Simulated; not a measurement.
# Twisted Janus MoSSe bilayer, 9.43° (222 atoms): taking the cell apart: runs compared

How much energy holds the two parts of twisted Janus MoSSe bilayer, 9.43° (222 atoms) together, how does it fall off with distance, and how much does it hang on the functional?

Computed with an electronic-structure code: Kohn-Sham DFT, PBE+D3(BJ), PAW (set soft_2, large core), plane waves.

### 1. The cell as built

The cell holds 222 atoms: 74 Mo, 74 S and 74 Se. Its edges and angles: a = 19.587 Å, b = 19.587 Å, c = 21.660 Å, α = 90.0°, β = 90.0°, γ = 120.0°. It derives from MoSeS (Janus MoSSe). Janus MoSSe (a = 3.22 Å) under Janus MoSSe (a = 3.22 Å), bilayer, commensurate cell of 37 unit cells a layer, twist 9.43 deg; facing planes 3.2 Å apart; 12 Å of vacuum; layers as built, displaced by a Gaussian of 0.01 Å. Regions: layer 1, 111 atoms (37 Mo, 37 S and 37 Se); layer 2, 111 atoms (37 Mo, 37 S and 37 Se). Vacuum lies along c.

### 2. The reference run

The reference is a single point at the end of the relaxation.

The parts (lower: layer 1 and upper: layer 2) keep their atoms where they stand in it, and shifted cells move the upper part rigidly.

Its input, with most atom lines left out:

```yaml
crystal:
  lattice:
    - [19.5865, 0.0, 0.0]
    - [-9.79325, 16.96241, 0.0]
    - [0.0, 0.0, 21.66]
  atoms:
    - { symbol: Mo, position: [0.1173, 0.82976, 0.35324] }
    - { symbol: S, position: [0.12603, 0.74002, 0.42413] }
    - { symbol: Se, position: [0.12773, 0.74002, 0.27466] }
    - { symbol: Mo, position: [0.1977, 0.01866, 0.35429] }
    - { symbol: S, position: [0.20616, 0.92861, 0.42488] }
    - { symbol: Se, position: [0.20834, 0.92946, 0.27539] }
    - { symbol: Mo, position: [0.14505, 0.55939, 0.35465] }
    [... atom lines 8 to 222 left out ...]
kpoints:
  mp_grid: { grid: [3, 3, 1] }
hamiltonian:
  xc: pbe
  dispersion: d3bj
  pseudopotentials: { kind: paw, core: large }
scf:
  occupations: { method: gaussian, width: 0.025 }
output:
  forces: true
  populations: true
  dos:
    method: { smearing: { sigma: 0.1 } }
    de: 0.1
    projected: { site_lists: { Mo: [Mo], S: [S], Se: [Se] } }
  eigenvalues: true
  write_density: true
  write_potential: true
  volumetric_format: npy
```

```
free energy per atom   : -2813.2487 eV/atom
r.m.s. force component : 0.01218 eV/Å
```

Filled and empty levels are parted by 1.03 eV (on the run's k-points); a semilocal functional tends to put such gaps too low.

### 3. The runs

Each row is one run, on 1 × NVIDIA H100 80GB HBM3 with 6 threads of AMD EPYC 7R13 (Zen 3), shared host. The free energy is the program's total, comparable only between runs with the same functional, potentials and atoms, or as a whole against its parts.

| run | atoms | outcome | ionic steps, all passes | free energy (eV) | time | host memory (GiB) |
| --- | --- | --- | --- | --- | --- | --- |
| Single point at the start | 222 | converged | - | -624540.499 | 46 s | 2.5 |
| Relaxation | 222 | converged | 4 | -624541.213 | 2.1 min | 3.4 |
| Single point at the relaxed geometry | 222 | converged | - | -624541.213 | 77 s | 17 |
| The lower part alone | 111 | converged | - | -312265.890 | 29 s | 2.9 |
| The upper part alone | 111 | converged | - | -312265.889 | 29 s | 2.9 |
| Upper part moved by +0.3 Å | 222 | converged | - | -624540.609 | 55 s | 2.5 |
| Upper part moved by -0.3 Å | 222 | converged | - | -624540.224 | 60 s | 2.5 |
| Upper part moved by +0.8 Å | 222 | converged | - | -624538.672 | 56 s | 2.5 |
| Upper part moved by +1.6 Å | 222 | converged | - | -624536.073 | 1.7 min | 2.7 |
| Upper part moved by +3 Å | 222 | converged | - | -624534.016 | 61 s | 2.5 |
| Whole cell, r2SCAN+rVV10 | 222 | refused | - | - | 7.1 s | 1.5 |
| Lower part, r2SCAN+rVV10 | 111 | converged | - | -419971.619 | 71 s | 4.3 |
| Upper part, r2SCAN+rVV10 | 111 | converged | - | -419971.613 | 57 s | 4.3 |
| Whole cell, r2SCAN+D4 | 222 | converged | - | -840228.950 | 2 min | 3.2 |
| Lower part, r2SCAN+D4 | 111 | converged | - | -420111.834 | 32 s | 3.4 |
| Upper part, r2SCAN+D4 | 111 | converged | - | -420111.826 | 32 s | 3.4 |

In some runs the program notes that potentials were chosen by core size, it cut back its plan to fit the GPU's memory and the exchange-correlation potential is rough where the density is thin.

### 4. Interaction energy

Whole cell less its two parts, each frozen at the geometry of the whole and solved in the same cell with the same functional, so that energy zeros cancel. The upper part is 'layer 2' and the lower part 'layer 1'. The nearest atoms of the two parts stand 3.38 Å apart. The face is 332.2 Å².

| functional | interaction energy (eV) | of it, the added dispersion term (eV) | per area (meV/Å²) | per area (J/m²) | per atom of the upper part (meV) |
| --- | --- | --- | --- | --- | --- |
| PBE+D3(BJ) | -9.434 | -11.340 | -28.4 | -0.45 | -85.0 |
| r2SCAN+D4 | -5.290 | -5.226 | -15.9 | -0.26 | -47.7 |

### 5. Energy against separation

The upper part is moved rigidly along the normal from its place in the reference.

| shift (Å) | energy change (eV) | per area (meV/Å²) | share of the binding lost (%) | gap (eV) |
| --- | --- | --- | --- | --- |
| -0.3 | 0.989 | 2.98 | - | 0.851 |
| +0.0 | 0.000 | 0.00 | - | 1.03 |
| +0.3 | 0.604 | 1.82 | 6 | 1.13 |
| +0.8 | 2.541 | 7.65 | 27 | 1.18 |
| +1.6 | 5.140 | 15.47 | 54 | 1.28 |
| +3.0 | 7.197 | 21.66 | 76 | 1.47 |

### 6. Levels of whole and parts

| cell | gap (eV) | vacuum level at the upper face, over the highest filled level, or over E_F where no gap is given (eV) | moment (μB) |
| --- | --- | --- | --- |
| whole | 1.03 | - | no spin |
| lower part | 1.66 | - | no spin |
| upper part | 1.66 | - | no spin |

A dash marks a cell without a clear gap, or without a flat potential in the vacuum.

### 7. Outcome

The parts bind with 28.4 meV/Å² (9.43 eV for the cell) at the level PBE+D3(BJ), the size of van der Waals binding between sheets. The added dispersion term contributes -11.340 eV, the functional itself 1.906 eV. At this one geometry the functionals range from -28.4 (PBE+D3(BJ)) to -15.9 meV/Å² (r2SCAN+D4). The curvature over ±0.3 Å is 0.85×10²⁰ N/m³, and the energy rises faster on the near side. At +3.0 Å, 76 % of the binding is lost; the shift also narrows the vacuum to the periodic image. On the run's k-points the gap of the whole, 1.03 eV, lies 0.63 eV under the smaller of the parts'.

Caveats: The functionals run at their own default cutoffs. The parts are frozen, so the energy of their deformation isn't counted. No correction is made for dipoles across the vacuum, and the parts also feel their periodic images through it. The slab bears a dipole and has periodic images along its normal, so a spurious field crosses the vacuum.

The DFT runs together took 16 min of wall time.

[Logs are printed without paths, hosts, clocks, repeated set-up lines and the standing remarks that a program may print on its own settings, such as how far it seeks lower states.]

[Hosts, paths, dates, database ids (printed as entryN), source tags and the programs' standing remarks are cut or masked in the printed files.]
